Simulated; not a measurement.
# BaZrO3 (001), ZrO2 faces on V(100): work function and capacitance, part 2 of 5

Aim: how a film of BaZrO3 (001), ZrO2 faces changes the work function of V(100), and how thick it looks to a field.

Plane-wave DFT, PBE-D3(BJ), built-in PAW.

So far, work function, upper face (eV): step 2 (the bare metal) 3.78.

## Step 3: Film on the metal, relaxed, 18 atoms, units 1

System of this step: 1 unit of BaZrO3 (001), ZrO2 faces on V(100). The cell holds 18 atoms: 10 V, 2 Zr, 5 O and 1 Ba. Its edges and angles: a = 4.190 Å, b = 4.190 Å, c = 30.623 Å, α = 90.0°, β = 90.0°, γ = 90.0°. Regions: metal, 10 atoms (10 V); film, 8 atoms (2 Zr, 5 O and 1 Ba). Vacuum lies along c.

The structure is relaxed first, because levels and dipoles at a surface follow the positions of the outer atoms.

Input file input.yaml:

```yaml
crystal:
  lattice:
    - [4.19, 0.0, 0.0]
    - [0.0, 4.19, 0.0]
    - [0.0, 0.0, 30.6226455715]
  atoms:
    - { symbol: V, position: [0.0, 0.0, 0.2939001459] }
    - { symbol: V, position: [0.5, 0.5, 0.2939001459] }
    - { symbol: V, position: [0.0, 0.5, 0.3439704897] }
    - { symbol: V, position: [0.5, 0.0, 0.3439704897] }
    - { symbol: V, position: [0.0, 0.0, 0.3940408335] }
    - { symbol: V, position: [0.5, 0.5, 0.3940408335] }
    - { symbol: V, position: [0.0, 0.5, 0.4441111774] }
    - { symbol: V, position: [0.5, 0.0, 0.4441111774] }
    - { symbol: V, position: [0.0, 0.0, 0.4941815212] }
    - { symbol: V, position: [0.5, 0.5, 0.4941815212] }
    - { symbol: Zr, position: [0.5, 0.0, 0.5692730085] }
    - { symbol: O, position: [0.0, 0.0, 0.5692730085] }
    - { symbol: O, position: [0.5, 0.5, 0.5692730085] }
    - { symbol: Ba, position: [0.0, 0.5, 0.6376864313] }
    - { symbol: O, position: [0.5, 0.0, 0.6376864313] }
    - { symbol: Zr, position: [0.5, 0.0, 0.7060998541] }
    - { symbol: O, position: [0.0, 0.0, 0.7060998541] }
    - { symbol: O, position: [0.5, 0.5, 0.7060998541] }
kpoints:
  mp_grid: { grid: [8, 8, 1] }
hamiltonian:
  xc: pbe
  dispersion: d3bj
scf:
  occupations: { method: fermi_dirac, width: 0.1 }
  convergence: { dr2_threshold: 1.0e-09 }
efield:
  axis: 3
  dipole_correction: true
  ramp_position: 0.97
  ramp_width: 0.06
relax:
  f_tol: 0.01
  max_steps: 90
  constraints: [{ sites: [0, 1, 2, 3] }]
output:
  write_potential: true
  write_density: true
  volumetric_format: npy
```

Launch:

```sh
> dft run input.yaml --threads 4 --pin off --max-ram 12288MiB --backend cpu --events-out ev --progress --plain --runs-dir out
```

Numbers of over 12 decimals in the logs are rounded to 6 here.

Output:

```text
[...]
Crystal: 18 atoms, lattice volume = 537.614 Å³
Basis set: ecut = 420 eV, 10379 PW (Γ), exchange–correlation on 60×60×432 points (8 copies of the dense FFT grid, shifted against one another)
Bands: 117, of which v1, the nominal top of the filled ones, is band 97 counted from 1 (96 counted from 0)
Symmetry: 8 space group operations
[...]
k-points: 15 of 64
[...]
SCF iter   1: F=—  HF=-46293.904242 eV  |F-HF|=—  |Δ(HF+E_count)|=         —  Δρ=1.60e-2  dr2=1.42e1  ethr=1.77e-3  p=0.132 e·Å  D=4.44e-2 V/Å  ΔV_dip=-1.36 eV  dr2_dipole=4.25e0  V_vac-E_F(+/−)=2.82/4.18 eV  ⟨swp⟩=9.0  Hψ=7630  notcnv=0
[...]
SCF iter  14: F=-46293.773548 eV  HF=-46293.773548 eV  |F-HF|=6.61e-9  |Δ(HF+E_count)|=   2.06e-9  Δρ=2.53e-7  dr2=3.33e-10  ethr=1.00e-12  p=0.113 e·Å  D=3.82e-2 V/Å  ΔV_dip=-1.17 eV  dr2_dipole=5.44e-12  V_vac-E_F(+/−)=2.78/3.95 eV  ⟨swp⟩=7.0  Hψ=12024  notcnv=0
SCF 1 converged in 14 iterations: F = -46293.773548 eV  dr2 = 3.33e-10
[...]
relax step   1: F+E_penalty+E_count = -46293.77354827 eV  Δ(F+E_penalty+E_count) = +0.000e0 eV  max|allowed force component| = 1.411e0 eV/Å  Δτ_max = 0.0000 Å  (14 SCF iters, accepted)
[...]
SCF iter   1: F=—  HF=-46294.511012 eV  |F-HF|=—  |Δ(HF+E_count)|=         —  Δρ=1.57e-2  dr2=8.91e0  ethr=3.10e-3  p=0.113 e·Å  D=3.82e-2 V/Å  ΔV_dip=-1.17 eV  dr2_dipole=1.05e0  V_vac-E_F(+/−)=2.84/4.01 eV  ⟨swp⟩=4.8  Hψ=4414  notcnv=0
[...]
SCF iter  15: F=-46294.176157 eV  HF=-46294.176157 eV  |F-HF|=4.00e-10  |Δ(HF+E_count)|=  7.64e-10  Δρ=2.45e-7  dr2=3.86e-10  ethr=1.00e-12  p=0.150 e·Å  D=5.04e-2 V/Å  ΔV_dip=-1.54 eV  dr2_dipole=2.60e-14  V_vac-E_F(+/−)=2.41/3.95 eV  ⟨swp⟩=8.5  Hψ=9611  notcnv=0
SCF 2 converged in 15 iterations: F = -46294.176157 eV  dr2 = 3.86e-10
[...]
relax step   2: F+E_penalty+E_count = -46294.17615731 eV  Δ(F+E_penalty+E_count) = -4.026e-1 eV  max|allowed force component| = 1.450e0 eV/Å  Δτ_max = 0.1945 Å  (15 SCF iters, accepted)
SCF iter   1: F=—  HF=-46294.798777 eV  |F-HF|=—  |Δ(HF+E_count)|=         —  Δρ=1.82e-2  dr2=1.39e1  ethr=3.10e-3  p=0.150 e·Å  D=5.04e-2 V/Å  ΔV_dip=-1.54 eV  dr2_dipole=4.08e0  V_vac-E_F(+/−)=2.47/4.01 eV  ⟨swp⟩=5.2  Hψ=4883  notcnv=0
[...]
SCF iter  14: F=-46294.227727 eV  HF=-46294.227727 eV  |F-HF|=1.95e-9  |Δ(HF+E_count)|=   2.52e-8  Δρ=3.49e-7  dr2=7.36e-10  ethr=1.00e-12  p=-0.001 e·Å  D=-2.28e-4 V/Å  ΔV_dip=0.01 eV  dr2_dipole=1.19e-11  V_vac-E_F(+/−)=3.96/3.95 eV  ⟨swp⟩=7.1  Hψ=12477  notcnv=0
SCF 3 converged in 14 iterations: F = -46294.227727 eV  dr2 = 7.36e-10
relax step   3: F+E_penalty+E_count = -46294.22772662 eV  Δ(F+E_penalty+E_count) = -5.157e-2 eV  max|allowed force component| = 4.513e0 eV/Å  Δτ_max = 0.1948 Å  (14 SCF iters, accepted)
[...]
relax step   4: F+E_penalty+E_count = -46294.61274872 eV  Δ(F+E_penalty+E_count) = -3.850e-1 eV  max|allowed force component| = 4.941e-1 eV/Å  Δτ_max = 0.1942 Å  (15 SCF iters, accepted)
[...]
relax step   5: F+E_penalty+E_count = -46294.71739320 eV  Δ(F+E_penalty+E_count) = -1.046e-1 eV  max|allowed force component| = 1.262e-1 eV/Å  Δτ_max = 0.1922 Å  (13 SCF iters, accepted)
[...]
relax step   6: F+E_penalty+E_count = -46294.72864478 eV  Δ(F+E_penalty+E_count) = -1.125e-2 eV  max|allowed force component| = 5.154e-2 eV/Å  Δτ_max = 0.0909 Å  (12 SCF iters, accepted)
[...]
relax step   7: F+E_penalty+E_count = -46294.72900043 eV  Δ(F+E_penalty+E_count) = -3.556e-4 eV  max|allowed force component| = 1.505e-2 eV/Å  Δτ_max = 0.0052 Å  (10 SCF iters, accepted)
SCF iter   1: F=—  HF=-46294.729163 eV  |F-HF|=—  |Δ(HF+E_count)|=         —  Δρ=2.09e-4  dr2=7.92e-4  ethr=4.89e-6  p=0.097 e·Å  D=3.28e-2 V/Å  ΔV_dip=-1.00 eV  dr2_dipole=1.01e-6  V_vac-E_F(+/−)=2.93/3.94 eV  ⟨swp⟩=1.4  Hψ=2154  notcnv=0
[...]
SCF iter   8: F=-46294.729039 eV  HF=-46294.729039 eV  |F-HF|=1.02e-10  |Δ(HF+E_count)|=   9.04e-9  Δρ=2.22e-7  dr2=4.28e-10  ethr=1.00e-12  p=0.097 e·Å  D=3.26e-2 V/Å  ΔV_dip=-1.00 eV  dr2_dipole=1.03e-10  V_vac-E_F(+/−)=2.94/3.94 eV  ⟨swp⟩=8.9  Hψ=11875  notcnv=0
SCF 8 converged in 8 iterations: F = -46294.729039 eV  dr2 = 4.28e-10
relax step   8: F+E_penalty+E_count = -46294.72903859 eV  Δ(F+E_penalty+E_count) = -3.815e-5 eV  max|allowed force component| = 9.943e-4 eV/Å  Δτ_max = 0.0010 Å  (8 SCF iters, accepted)
NSCF: frozen V_eff on 15 k-points
[...]
SCF converged after 8 iterations
Free energy (F): -46294.729039 eV
[...]
Internal energy: -46294.215045 eV  (E = F + TS)
E sigma→0 (E₀):  -46294.472042 eV
Entropy (-TS):   -0.513994 eV (-28.555 meV/atom)
Fermi energy:    4.861067 eV
Dipole field:    D = 0.032581 V/Å  (p = 0.096799 e·Å, saw-weighted, corrected)
Work function:   Φ+ = 2.9381 eV   Φ− = 3.9358 eV
[...]
--- Forces (eV/Å), atoms counted from 1 ---
  atom   1  V      0.00000000     0.00000000     1.13079856
  atom   2  V      0.00000000     0.00000000     1.13079856
  atom   3  V     -0.00000000    -0.00000000    -1.03743643
  atom   4  V     -0.00000000     0.00000000    -1.22436536
  atom   5  V     -0.00000000     0.00000000     0.00058794
  atom   6  V      0.00000000     0.00000000     0.00058794
  atom   7  V      0.00000000     0.00000000     0.00099426
  atom   8  V     -0.00000000     0.00000000    -0.00035544
  atom   9  V      0.00000000     0.00000000    -0.00087508
  atom  10  V     -0.00000000     0.00000000    -0.00087508
  atom  11  Zr     0.00000000    -0.00000000     0.00075132
  atom  12  O     -0.00000000    -0.00000000    -0.00030589
  atom  13  O      0.00000000     0.00000000    -0.00030589
  atom  14  Ba    -0.00000000     0.00000000    -0.00039259
  atom  15  O      0.00000000     0.00000000     0.00020750
  atom  16  Zr    -0.00000000     0.00000000    -0.00085194
  atom  17  O      0.00000000    -0.00000000     0.00051401
  atom  18  O     -0.00000000    -0.00000000     0.00051401
  max |Σ_I F_I| component: 9.61e-6 eV/Å
--- Band table (eV; the first three rows and the last of 15) ---
  k-point 0: bands = [... 93 lower, 4.8368, 5.1048, 5.1048, 5.2305, 5.2305, 5.2719, 5.4225, 5.4325, ... 16 higher]
  k-point 1: bands = [... 93 lower, 4.7770, 4.9743, 4.9757, 5.1283, 5.1310, 5.1994, 5.2486, 5.4163, ... 16 higher]
  k-point 2: bands = [... 93 lower, 4.4999, 4.6516, 4.6865, 4.7911, 4.8728, 5.1187, 5.2007, 5.3984, ... 16 higher]
  k-point 14: bands = [... 93 lower, 4.5931, 4.6710, 4.8067, 4.9898, 4.9898, 5.1781, 5.3063, 5.5302, ... 16 higher]
--- Relaxed structure (8 steps of the walk, 8 accepted, 0 SCFs on fresh bases) ---
  F+E_penalty+E_count = -46294.72903859 eV   max|allowed force component| = 9.943e-4 eV/Å
  atoms:
    - { symbol: V, position: [0.0, 0.0, 0.293900] }
    - { symbol: V, position: [0.500000, 0.500000, 0.293900] }
    - { symbol: V, position: [0.0, 0.500000, 0.3439704897] }
    - { symbol: V, position: [0.500000, 0.0, 0.3439704897] }
    - { symbol: V, position: [-3.4213715279338437e-18, 0, 0.391631] }
    - { symbol: V, position: [0.500000, 0.500000, 0.391631] }
    - { symbol: V, position: [-7.711052706978686e-18, 0.500000, 0.438681] }
    - { symbol: V, position: [0.500000, 0, 0.444204] }
    - { symbol: V, position: [-1.1683486783143943e-17, 0, 0.485953] }
    - { symbol: V, position: [0.500000, 0.500000, 0.485953] }
    - { symbol: Zr, position: [0.500000, 0, 0.550755] }
    - { symbol: O, position: [-2.636423159999066e-17, 0, 0.550706] }
    - { symbol: O, position: [0.500000, 0.500000, 0.550706] }
    - { symbol: Ba, position: [-2.0791381257948854e-17, 0.500000, 0.623044] }
    - { symbol: O, position: [0.500000, 0, 0.620569] }
    - { symbol: Zr, position: [0.500000, 0, 0.685302] }
    - { symbol: O, position: [-2.812420175840386e-17, 0, 0.686294] }
    - { symbol: O, position: [0.500000, 0.500000, 0.686294] }
```

It took 5.8 min on 4 threads of Arm Neoverse V1, shared host; peak memory 1.9 GiB; 23 min of CPU time.

The steps of the relaxation:

| step | energy less that of the first step (eV) | largest force component (eV/Å) |
| --- | --- | --- |
| 1 | 0.0000 | 1.4113 |
| 2 | -0.4026 | 1.4504 |
| 3 | -0.4542 | 4.5131 |
| 4 | -0.8392 | 0.4941 |
| 5 | -0.9438 | 0.1262 |
| 6 | -0.9551 | 0.0515 |
| 7 | -0.9555 | 0.0151 |
| 8 | -0.9555 | 0.0010 |

Forces are held to the 8 operations that the run works with; a distortion that breaks them can't arise in this run.

The atoms that moved most (Å):

```
atom     dx     dy      dz  length
Zr16  0.000  0.000  -0.637   0.637
 O17  0.000  0.000  -0.607   0.607
 O18  0.000  0.000  -0.607   0.607
 O12  0.000  0.000  -0.569   0.569
 O13  0.000  0.000  -0.569   0.569
Zr11  0.000  0.000  -0.567   0.567
 O15  0.000  0.000  -0.524   0.524
Ba14  0.000  0.000  -0.448   0.448
```

Numbers from this step:

- energy at zero smearing: -46294.4720 eV
- work function, upper face: 2.938 eV
- work function, lower face: 3.936 eV
- dipole along the normal: 0.09680 e·Å
- step between the vacuum levels: -0.9977 eV

Running mean over 1.533 and then 4.19 Å of the planar mean; the ramp of the sawtooth is left out. Electron's electrostatic potential energy less the Fermi level against z:

z (Å), electron's electrostatic potential energy less the Fermi level (eV) and a bar from the least value:
```
      3.5       3.93 ##############################
      4.0       3.92 ##############################
      4.5       3.90 ##############################
      5.0       3.83 ##############################
      5.5       3.64 #############################
      6.0       3.13 ############################
      6.5       2.18 ##########################
      7.0       0.87 #######################
      7.5      -0.57 ###################
      8.0      -2.00 ################
      8.5      -3.43 ############
      9.0      -4.86 #########
      9.5      -6.23 ######
     10.0      -7.35 ###
     10.5      -8.02 #
     11.0      -8.25 #
     11.5      -8.30 #
     12.0      -8.41 
     12.5      -8.55 
     13.0      -8.55 
     13.5      -8.27 #
     14.0      -7.94 #
     14.5      -7.88 ##
     15.0      -8.03 #
     15.5      -7.99 #
     16.0      -7.55 ##
     16.5      -7.10 ###
     17.0      -6.93 ####
     17.5      -6.99 ####
     18.0      -7.10 ###
     18.5      -7.19 ###
     19.0      -7.19 ###
     19.5      -7.02 ####
     20.0      -6.64 #####
     20.5      -5.90 ######
     21.0      -4.77 #########
     21.5      -3.49 ############
     22.0      -2.34 ###############
     22.5      -1.16 ##################
     23.0       0.23 #####################
     23.5       1.60 ########################
     24.0       2.51 ###########################
     24.5       2.84 ###########################
     25.0       2.92 ############################
     25.5       2.93 ############################
     26.0       2.94 ############################
     26.5       2.94 ############################
     27.0       2.94 ############################
     27.5       2.94 ############################
```

The relaxation took 8 steps and lowered the energy by 0.96 eV; the largest force on the free atoms ends at 9.9e-4 eV/Å.

The work function is now 2.94 eV, -0.84 eV from the bare metal.

## Step 4: Single point, 18 atoms, units 1, field 0.1 V/Å

A sawtooth potential applies the field, turning back in the middle of the vacuum. With the dipole correction the typed value is the field outside the slab. The induced dipole is small, so the SCF threshold is tight.

Input file input.yaml:

```yaml
crystal:
  lattice:
    - [4.19, 0.0, 0.0]
    - [0.0, 4.19, 0.0]
    - [0.0, 0.0, 30.6226455715]
  atoms:
    - { symbol: V, position: [0.0, 0.0, 0.2939001459] }
    - { symbol: V, position: [0.5, 0.5, 0.2939001459] }
    - { symbol: V, position: [0.0, 0.5, 0.3439704897] }
    - { symbol: V, position: [0.5, 0.0, 0.3439704897] }
    - { symbol: V, position: [0.0, 0.0, 0.3916313538] }
    - { symbol: V, position: [0.5, 0.5, 0.3916313538] }
    - { symbol: V, position: [0.0, 0.5, 0.4386807163] }
    - { symbol: V, position: [0.5, 0.0, 0.4442036503] }
    - { symbol: V, position: [0.0, 0.0, 0.485953498] }
    - { symbol: V, position: [0.5, 0.5, 0.485953498] }
    - { symbol: Zr, position: [0.5, 0.0, 0.5507548494] }
    - { symbol: O, position: [0.0, 0.0, 0.5507061617] }
    - { symbol: O, position: [0.5, 0.5, 0.5507061617] }
    - { symbol: Ba, position: [0.0, 0.5, 0.6230442298] }
    - { symbol: O, position: [0.5, 0.0, 0.6205687559] }
    - { symbol: Zr, position: [0.5, 0.0, 0.6853019407] }
    - { symbol: O, position: [0.0, 0.0, 0.6862935592] }
    - { symbol: O, position: [0.5, 0.5, 0.6862935592] }
kpoints:
  mp_grid: { grid: [8, 8, 1] }
hamiltonian:
  xc: pbe
  dispersion: d3bj
scf:
  occupations: { method: fermi_dirac, width: 0.1 }
  convergence: { dr2_threshold: 1.0e-10 }
efield:
  axis: 3
  dipole_correction: true
  ramp_position: 0.9612
  ramp_width: 0.0639
  amplitude: 0.1
output:
  write_potential: true
  write_density: true
  volumetric_format: npy
```

Output:

```text
[...]
Crystal: 18 atoms, lattice volume = 537.614 Å³
Basis set: ecut = 420 eV, 10379 PW (Γ)
Bands: 117, of which v1, the nominal top of the filled ones, is band 97 counted from 1 (96 counted from 0)
Symmetry: 8 space group operations
[...]
k-points: 15 of 64
[...]
SCF iter   1: F=—  HF=-46317.985661 eV  |F-HF|=—  |Δ(HF+E_count)|=         —  Δρ=1.11e-1  dr2=2.80e2  ethr=3.10e-3  p=0.147 e·Å  D=4.95e-2 V/Å  ΔV_dip=-1.51 eV  dr2_dipole=1.41e1  V_vac-E_F(+/−)=10.04/8.76 eV  ⟨swp⟩=9.8  Hψ=8422  notcnv=0
[...]
SCF iter  24: F=-46294.745870 eV  HF=-46294.745870 eV  |F-HF|=7.28e-12  |Δ(HF+E_count)|=  9.46e-11  Δρ=7.39e-8  dr2=6.87e-11  ethr=1.00e-12  p=0.239 e·Å  D=8.04e-2 V/Å  ΔV_dip=-2.46 eV  dr2_dipole=2.34e-12  V_vac-E_F(+/−)=3.67/3.34 eV  ⟨swp⟩=15.1  Hψ=8917  notcnv=0
SCF 1 converged in 24 iterations: F = -46294.745870 eV  dr2 = 6.87e-11
[...]
SCF converged after 24 iterations
Free energy (F): -46294.745870 eV
[...]
Internal energy: -46294.232301 eV  (E = F + TS)
E sigma→0 (E₀):  -46294.489086 eV
Entropy (-TS):   -0.513568 eV (-28.532 meV/atom)
Fermi energy:    4.791647 eV
Dipole field:    D = 0.080447 V/Å  (p = 0.239013 e·Å, saw-weighted, corrected)
Work function:   not extracted (applied field tilts the vacuum); planar V_es + V_field profile in the machine report
[...]
--- Band table (eV; the first three rows and the last of 15) ---
  k-point 0: bands = [... 93 lower, 4.7473, 5.0357, 5.0357, 5.1627, 5.1627, 5.2024, 5.3542, 5.3665, ... 16 higher]
  k-point 1: bands = [... 93 lower, 4.6940, 4.9047, 4.9064, 5.0593, 5.0618, 5.1314, 5.1801, 5.3481, ... 16 higher]
  k-point 2: bands = [... 93 lower, 4.4272, 4.5826, 4.6169, 4.7259, 4.8003, 5.0502, 5.1295, 5.3306, ... 16 higher]
  k-point 14: bands = [... 93 lower, 4.5237, 4.6019, 4.7375, 4.9206, 4.9206, 5.1091, 5.2372, 5.4608, ... 16 higher]
```

Run time: 2.3 min. Hardware: 4 threads; peak memory 2.1 GiB.

This step gave:

- energy at zero smearing: -46294.4891 eV
- dipole along the normal: 0.2390 e·Å

The dipole is 0.239 e·Å.

## Step 5: Single point, 18 atoms, units 1, field -0.1 V/Å

input.yaml: that of step 4 with these lines changed.

```diff
@@ -37,3 +37,3 @@
   ramp_width: 0.0639
-  amplitude: 0.1
+  amplitude: -0.1
 output:
```

Output:

```text
[...]
Crystal: 18 atoms, lattice volume = 537.614 Å³
Basis set: ecut = 420 eV, 10379 PW (Γ)
Bands: 117, of which v1, the nominal top of the filled ones, is band 97 counted from 1 (96 counted from 0)
Symmetry: 8 space group operations
[...]
k-points: 15 of 64
[...]
SCF iter   1: F=—  HF=-46318.032747 eV  |F-HF|=—  |Δ(HF+E_count)|=         —  Δρ=1.11e-1  dr2=2.80e2  ethr=3.10e-3  p=-0.147 e·Å  D=-4.95e-2 V/Å  ΔV_dip=1.52 eV  dr2_dipole=1.34e1  V_vac-E_F(+/−)=8.73/10.02 eV  ⟨swp⟩=9.9  Hψ=8490  notcnv=0
[...]
SCF iter  24: F=-46294.726513 eV  HF=-46294.726513 eV  |F-HF|=3.71e-10  |Δ(HF+E_count)|=  5.09e-11  Δρ=1.17e-7  dr2=9.05e-11  ethr=1.00e-12  p=-0.045 e·Å  D=-1.53e-2 V/Å  ΔV_dip=0.47 eV  dr2_dipole=2.45e-13  V_vac-E_F(+/−)=2.14/4.48 eV  ⟨swp⟩=16.3  Hψ=9854  notcnv=0
SCF 1 converged in 24 iterations: F = -46294.726513 eV  dr2 = 9.05e-11
[...]
SCF converged after 24 iterations
Free energy (F): -46294.726513 eV
[...]
Internal energy: -46294.212160 eV  (E = F + TS)
E sigma→0 (E₀):  -46294.469336 eV
Entropy (-TS):   -0.514353 eV (-28.575 meV/atom)
Fermi energy:    4.914818 eV
Dipole field:    D = -0.015261 V/Å  (p = -0.045342 e·Å, saw-weighted, corrected)
Work function:   not extracted (applied field tilts the vacuum); planar V_es + V_field profile in the machine report
[...]
--- Band table (eV; the first three rows and the last of 15) ---
  k-point 0: bands = [... 93 lower, 4.9106, 5.1583, 5.1583, 5.2826, 5.2826, 5.3257, 5.4752, 5.4828, ... 16 higher]
  k-point 1: bands = [... 93 lower, 4.8440, 5.0282, 5.0294, 5.1791, 5.1872, 5.2518, 5.3015, 5.4688, ... 16 higher]
  k-point 2: bands = [... 93 lower, 4.5567, 4.7049, 4.7403, 4.8406, 4.9296, 5.1715, 5.2561, 5.4505, ... 16 higher]
  k-point 14: bands = [... 93 lower, 4.6469, 4.7244, 4.8603, 5.0433, 5.0433, 5.2315, 5.3597, 5.5839, ... 16 higher]
```

Wall time 2.3 min (4 threads); peak memory 2.1 GiB; 9.2 min of CPU time.

Numbers from this step:

```yaml
energy_at_zero_smearing: -46294.4693 eV
dipole_along_the_normal: -0.04534 e·Å
```

The dipole is -0.0453 e·Å.

(Part 2 of 5 ends here.)

[Logs are printed without paths, hosts, clocks, repeated set-up lines and the standing remarks that a program may print on its own settings, such as how far it seeks lower states.]

[Hosts, paths, dates, database ids (printed as entryN), source tags and the programs' standing remarks are cut or masked in the printed files.]

[Maps of the electrostatic potential energy from the program leave out the sawtooth potential of an applied field or a dipole correction, so their vacuum need not be flat; planar profiles and work functions include it.]
